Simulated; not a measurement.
# How much does B in Cu(111), 2x2 scatter?

Wanted: the reflection from a plane of defects, B in Cu(111), 2x2, and the resistivity it implies.

Calculated with an electronic-structure code; plane-wave DFT, PBE, PAW files; ballistic transport by layer matching (Landauer), zero bias; PAW set soft_1, in the first sound run; inputs show where later runs differ.

Most raw output is cut from this account.

### 1. Set-up

The cell holds 45 atoms: 44 Cu and 1 B. Its edges and angles: a = 5.112 Å, b = 5.112 Å, c = 23.005 Å, α = 86.8°, β = 93.2°, γ = 120.0°. It derives from Cu. Regions: lead, 24 atoms (24 Cu); scattering region, 21 atoms (20 Cu and 1 B). The structure is stacked along c, and the current runs across the ab planes.

### 2. Transmission at ideal sites

The defect sits in one plane of the supercell, all atoms on ideal sites; the layers about the cell's end are the lead. The mesh across the current, 12×12, is finer than the density's, because channels open and close sharply across the zone. Energies from -0.1 to 0.1 eV in steps of 0.05 eV are too few for the program's thermal sum, so it prints no conductance; for a metal the transmission near the Fermi level serves, at a fraction of the cost.

Contents of input.yaml:

```yaml
crystal:
  lattice:
    - [5.1123254594, 0.0, 0.0]
    - [-2.5561627297, 4.4274037203, 0.0]
    - [-1.2780813649, 0.73790062, 22.9580794202]
  atoms:
    - { symbol: Cu, position: [0.0075757576, 0.9924242424, 0.0454545455] }
    - { symbol: Cu, position: [0.0075757576, 0.4924242424, 0.0454545455] }
    - { symbol: Cu, position: [0.5075757576, 0.9924242424, 0.0454545455] }
    - { symbol: Cu, position: [0.5075757576, 0.4924242424, 0.0454545455] }
    - { symbol: Cu, position: [0.1893939394, 0.3106060606, 0.1363636364] }
    - { symbol: Cu, position: [0.1893939394, 0.8106060606, 0.1363636364] }
    - { symbol: Cu, position: [0.6893939394, 0.3106060606, 0.1363636364] }
    - { symbol: Cu, position: [0.6893939394, 0.8106060606, 0.1363636364] }
[... 33 atom lines left out ...]
    - { symbol: Cu, position: [0.3257575758, 0.1742424242, 0.9545454545] }
    - { symbol: Cu, position: [0.3257575758, 0.6742424242, 0.9545454545] }
    - { symbol: Cu, position: [0.8257575758, 0.1742424242, 0.9545454545] }
    - { symbol: Cu, position: [0.8257575758, 0.6742424242, 0.9545454545] }
kpoints:
  mp_grid: { grid: [5, 5, 1] }
hamiltonian:
  xc: pbe
  pseudopotentials: { kind: paw, paw: { folder: soft_1 } }
scf:
  occupations: { method: fermi_dirac, width: 0.1 }
output:
  transmission: { leads: [[0, 4]], kmesh: [12, 12], e_range: [-0.1, 0.1], de: 0.05 }
  write_potential: true
  write_density: true
  volumetric_format: npy
  elf: true
```

Run with:

```sh
$ dft run input.yaml --threads 4 --pin off --max-ram 15360MiB --backend cpu --events-out ev --progress --plain --runs-dir out
```

The job ended after 6 min (4 threads of Arm Neoverse V1, shared host; peak memory 5.1 GiB; 22 min of CPU time).

This run has no spin polarisation although its electron count is odd.

This step gave:

```
free energy                                    : -291661.3106 eV
energy at zero smearing                        : -291661.0649 eV
Fermi energy                                   : 16.57 eV
cell area                                      : 22.63 Å²
transmission per spin nearest the Fermi level  : 2.579
open channels per spin nearest the Fermi level : 3.146
step of the lead's potential                   : 1.8 meV
```

Per spin. Transmission, zone mean against energy, zero at the Fermi level:

```tsv
energy (eV)	transmission, zone mean
-0.1000	2.61
-0.0500	2.59
0.0000	2.58
0.0500	2.57
0.1000	2.54
```

Per spin. The open channels, zone mean, lead stays at 3.15 for energy from -0.1 to 0.1 eV.

Transmission over k1 and k2. At 0.0000 eV from the Fermi level.

Values, 12 rows by 12 columns:
```
2.63 3.43 2.61 2.51 2.51 2.61 3.43 2.63 2.59 2.70 2.70 2.59
2.58 2.61 3.38 2.50 2.20 2.50 3.38 2.61 2.58 2.70 2.71 2.70
2.67 2.51 2.50 3.20 2.25 2.26 3.20 2.50 2.51 2.67 2.70 2.70
2.58 2.51 2.20 2.25 2.33 1.94 2.33 2.26 2.20 2.51 2.58 2.59
2.63 2.61 2.50 2.26 1.94 1.76 1.76 1.94 2.26 2.50 2.61 2.63
3.44 3.43 3.38 3.20 2.33 1.76 1.15 1.76 2.33 3.20 3.38 3.43
2.63 2.63 2.61 2.50 2.26 1.94 1.76 1.76 1.94 2.26 2.50 2.61
2.58 2.59 2.58 2.51 2.20 2.26 2.33 1.94 2.33 2.25 2.20 2.51
2.67 2.70 2.70 2.67 2.51 2.50 3.20 2.26 2.25 3.20 2.50 2.51
2.58 2.70 2.71 2.70 2.58 2.61 3.38 2.50 2.20 2.50 3.38 2.61
2.63 2.59 2.70 2.70 2.59 2.63 3.43 2.61 2.51 2.51 2.61 3.43
3.44 2.63 2.58 2.67 2.58 2.63 3.44 2.63 2.58 2.67 2.58 2.63
```
Columns: k1 (b1) from -0.5 to 0.417; rows upwards: k2 (b2) from -0.5 to 0.417.

Open channels over k1 and k2. At 0.0000 eV from the Fermi level.

Ten even steps from '0' (3.00) to '9' (4.00):
```
090000900000
009000900000
000900900000
000000000000
000000000000
999900000999
000000000000
000000000000
000000900900
000000900090
000000900009
900000900000
```
Columns: k1 (b1) from -0.5 to 0.417; rows upwards: k2 (b2) from -0.5 to 0.417.

Valence density in the ca plane at fractional y = 0.220, with atoms of Cu and B within 0.2 Å of it. It is the smooth field of the valence electrons, not physical close to the nuclei.

Ten steps, logarithmic in the rise over the least value, from '0' (0 e/Å³) to '9' (48 e/Å³), each cell a mean:
```
01466200000000000001342000110001210000100001
01465200000000121001221000000014663000000000
00233100000002564100000000000026984100000000
00000000000003796200000000000026983000000000
00000000000003685200000000000013441000100002
00010000000001342000121000110000100001110013
00233100000000000001342001121000000001210012
01466200000000000001342111110001210000100001
01465200000000121001221111100014663000000000
00233100000002564100011111100026984100000000
00000000000003796200011111100026983000000000
00000000000003685200011111100013441000100002
00010000000001342000121111110000100001110013
00233100000000000001342101121000000001210012
```
Columns run along c (16.0 Å, from fractional 0.17 to 0.87 of the cell), rows up along a (5.1 Å). Atoms in or near the plane, at fractional coordinates: Cu at (0.41, 0.23), Cu at (0.41, 0.73), Cu at (0.68, 0.28), Cu at (0.68, 0.78), B at (0.55, 0.26).

ELF in the ca plane at fractional y = 0.220, with atoms of Cu and B within 0.2 Å of it. It is the smooth field of the valence electrons, not physical close to the nuclei.

Ten even steps from '0' (0.10) to '9' (0.63), each cell a mean:
```
21121112111122222211111121111221111221112211
21121112211221111121111221112211211122222222
21111122222321121122222222233212961133322222
12111122222311382123322222233211741132222211
12322222222311241122211222122211111221112211
12111122222221111121111121111221112211111210
21101112211221111211101221111122222211111211
21121112111122222211112463111211111221112211
21121112211221111121126888422211211122222222
21111122222321121112358327843112961133322222
12111122222311382113488006853111741132222211
12322222222311241112258658622211111221112211
12111122222221111121114785211221112211111210
21101112211221111211001342111122222211111211
```
Columns run along c (16.0 Å, from fractional 0.17 to 0.87 of the cell), rows up along a (5.1 Å). Atoms in or near the plane, at fractional coordinates: Cu at (0.41, 0.23), Cu at (0.41, 0.73), Cu at (0.68, 0.28), Cu at (0.68, 0.78), B at (0.55, 0.26).

Electrostatic potential energy in the ca plane at fractional y = 0.220, with atoms of Cu and B within 0.2 Å of it. With pseudopotentials it is smooth inside the atoms' cores, unlike the true potential.

Ten even steps from '0' (-42 eV) to '9' (19 eV), each cell a mean:
```
97301599989999999997436998778998678998899998
97301699999999767998768999999984115999999999
98645899999997313799999999999961003899999999
99989999999994000699999999999961004899999999
89999999999995101799999999999985347999899986
99988999999997536898768999878999889998679984
99644799999999989997436898668999999997679985
97301599989999999997436888778998678998899998
97301699999999767998767667899984115999999999
98645899999997313799986335899961003899999999
99989999999995000699985225899961004899999999
89999999999995101799987447899985347999899986
99988999999997536898767888778999889998679984
99644799999999989997436898668999999997679985
```
Columns run along c (16.0 Å, from fractional 0.17 to 0.87 of the cell; values clipped at the 3rd and 97th percentile), rows up along a (5.1 Å). Atoms in or near the plane, at fractional coordinates: Cu at (0.41, 0.23), Cu at (0.41, 0.73), Cu at (0.68, 0.28), Cu at (0.68, 0.78), B at (0.55, 0.26).

Over the solved energies the transmission per spin lies between 2.54 and 2.61, out of 3.15 channels of the lead on average (up to 3.15).

### 3. Resistance at ideal sites

This step: plane-wave DFT, PBE, PAW files; ballistic transport by layer matching (Landauer), zero bias; area resistance of the defect plane and resistivity an atomic per cent; PAW set soft_1.

This step gave:

- area resistance: 0.2039 fΩ m²
- T over the leads' mean channel count: 0.8200
- resistivity per at.% scaled from this dense plane, with the factor 3/4 for isotropic scattering: 2.931 µΩ cm

Averaged over the energies near the Fermi level, 82.0 % of the channels pass, which makes 0.204 fΩ m².

By hand, with T and the leads' channels N averaged over the energies near the Fermi level: RA = A (h/2e²)(1/T − 1/N) = 22.63×10⁻²⁰ m² × 12 906 Ω × (1/2.579 − 1/3.146) = 0.204 fΩ m². Per atomic per cent: RA × A / V_atom × 0.01 × 3/4 = 2.93 µΩ cm, with the host's V_atom = 11.81 Å³.

### 4. Relaxing the neighbours

The neighbours of the defect are let go while the lead's layers stay on their sites, since a lead must repeat to 0.01 Å.

This step: plane-wave DFT, PBE, PAW files; relaxation with the lead's layers held; PAW set soft_1.

input.yaml, as its differences from that of step 2:

```diff
@@ -58,7 +58,6 @@
   occupations: { method: fermi_dirac, width: 0.1 }
-output:
-  transmission: { leads: [[0, 4]], kmesh: [12, 12], e_range: [-0.1, 0.1], de: 0.05 }
-  write_potential: true
-  write_density: true
-  volumetric_format: npy
-  elf: true
+relax:
+  f_tol: 0.03
+  max_steps: 40
+  constraints:
+    - { sites: [0, 1, 2, 3, 4, 5, 6, 7, 8, 9, 10, 11, 33, 34, 35, 36, 37, 38, 39, 40, 41, 42, 43, 44] }
```

Elapsed: 13 min, on 4 threads; peak memory 5.2 GiB.

Step by step:

```tsv
step	energy less that of the first step (eV)	largest force component (eV/Å)
1	0.0000	2.2391
2	-0.5857	1.3894
3	-1.0661	0.2281
4	-1.0849	0.2124
5	-1.0929	0.0363
6	-1.0935	0.0055
```

The atoms that moved most (Å):

```tsv
atom	dx	dy	dz	length
Cu21	0.053	-0.031	-0.171	0.182
Cu22	0.005	0.057	-0.172	0.181
Cu23	-0.047	-0.033	-0.172	0.181
Cu26	-0.052	0.030	0.119	0.133
Cu28	0.048	0.033	0.120	0.133
Cu25	-0.004	-0.058	0.120	0.133
Cu17	0.001	-0.001	-0.113	0.113
Cu20	0.014	-0.008	-0.104	0.105
```

This step gave:

| Property | Result |
| --- | --- |
| free energy | -291662.4041 eV |
| energy at zero smearing | -291662.1590 eV |
| Fermi energy | 16.55 eV |

The largest force component on a free atom ends at 0.0055 eV/Å, under the tolerance of 0.03, after 6 steps.

### 5. Transmission after relaxation, relaxed yes

The transmission is solved again on the relaxed atoms.

This step: plane-wave DFT, PBE, PAW files; ballistic transport by layer matching (Landauer), zero bias; PAW set soft_1.

Contents of input.yaml:

```yaml
crystal:
  lattice:
    - [5.1123254594, 0.0, 0.0]
    - [-2.5561627297, 4.4274037203, 0.0]
    - [-1.2780813649, 0.73790062, 22.9580794202]
  atoms:
    - { symbol: Cu, position: [0.0075757576, 0.9924242424, 0.0454545455] }
    - { symbol: Cu, position: [0.0075757576, 0.4924242424, 0.0454545455] }
    - { symbol: Cu, position: [0.5075757576, 0.9924242424, 0.0454545455] }
    - { symbol: Cu, position: [0.5075757576, 0.4924242424, 0.0454545455] }
    - { symbol: Cu, position: [0.1893939394, 0.3106060606, 0.1363636364] }
    - { symbol: Cu, position: [0.1893939394, 0.8106060606, 0.1363636364] }
    - { symbol: Cu, position: [0.6893939394, 0.3106060606, 0.1363636364] }
    - { symbol: Cu, position: [0.6893939394, 0.8106060606, 0.1363636364] }
[... 33 atom lines left out ...]
    - { symbol: Cu, position: [0.3257575758, 0.1742424242, 0.9545454545] }
    - { symbol: Cu, position: [0.3257575758, 0.6742424242, 0.9545454545] }
    - { symbol: Cu, position: [0.8257575758, 0.1742424242, 0.9545454545] }
    - { symbol: Cu, position: [0.8257575758, 0.6742424242, 0.9545454545] }
kpoints:
  mp_grid: { grid: [5, 5, 1] }
hamiltonian:
  xc: pbe
  pseudopotentials: { kind: paw, paw: { folder: soft_1 } }
scf:
  occupations: { method: fermi_dirac, width: 0.1 }
output:
  transmission:
    leads: [[0, 4]]
    kmesh: [10, 10]
    e_range: [-0.05, 0.05]
    de: 0.05
  write_potential: true
  write_density: true
  volumetric_format: npy
```

It took 7 min on 4 threads; peak memory 5.3 GiB; 26 min of CPU time.

Numbers from this step:

```yaml
free_energy: -291662.4040 eV
transmission_per_spin_nearest_the_fermi_level: 2.552
open_channels_per_spin_nearest_the_fermi_level: 3.21
step_of_the_lead_s_potential: 3.2 meV
```

Per spin. Table of transmission, zone mean by energy, zero at the Fermi level:

```tsv
energy (eV)	transmission, zone mean
-0.0500	2.51
0.0000	2.55
0.0500	2.57
```

Transmission over k1 and k2. At 0.0000 eV from the Fermi level.

Ten even steps from '_' (1.58) to '@' (3.29):
```
==@@==++==@@==******
**==@@====@@==++****
**++==##::##==++++**
======::::::::======
@@@@@@##::__::##@@@@
========::::::::====
****++++==##::##==++
******++==@@====@@==
==******==@@==++==@@
@@==****==@@==****==
```
Columns: k1 (b1) from -0.5 to 0.4; rows upwards: k2 (b2) from -0.5 to 0.4.

Over the solved energies the transmission per spin lies between 2.51 and 2.57, out of 3.21 channels of the lead on average (up to 3.21).

### 6. Resistance after relaxation

This step: plane-wave DFT, PBE, PAW files; ballistic transport by layer matching (Landauer), zero bias; area resistance of the defect plane and resistivity an atomic per cent; PAW set soft_1.

Numbers from this step:

* area resistance: 0.2394 fΩ m²
* T over the leads' mean channel count: 0.7917
* resistivity per at.% scaled from this dense plane, with the factor 3/4 for isotropic scattering: 3.441 µΩ cm

Averaged over the energies near the Fermi level, 79.2 % of the channels pass, which makes 0.239 fΩ m², against 0.204 on ideal sites.

### 7. Outcome

```
share of channels that pass, rigid                                : 0.820
area resistance, rigid                                            : 0.204 fΩ m²
resistivity per at.% from the area resistance, times 3/4, rigid   : 2.93 µΩ cm
share of channels that pass, relaxed                              : 0.792
area resistance, relaxed                                          : 0.239 fΩ m²
resistivity per at.% from the area resistance, times 3/4, relaxed : 3.44 µΩ cm
```

The plane of defects adds 0.24 fΩ m². Scaled to one atomic per cent that is 4.6 µΩ cm as it stands and 3.4 with the factor 3/4 for isotropic scattering on a spherical Fermi surface; with the reflection in place of the resistance taken as linear in the density it would be 2.7. These are rough estimates of the dilute value, not bounds. One B in each 2x2 cell reflects 21 % of the lead's channels. The relaxed cell differs by 17 % in resistance; between the two runs the lead's own channel count goes from 3.15 to 3.21, so sampling may have a part in it. The defects form a dense periodic sheet that scatters coherently, unlike a dilute random alloy. T and N are means over the solved energies nearest the Fermi level.

[Logs are printed without paths, hosts, clocks, repeated set-up lines and the standing remarks that a program may print on its own settings, such as how far it seeks lower states.]

[Hosts, paths, dates, database ids (printed as entryN), source tags and the programs' standing remarks are cut or masked in the printed files.]
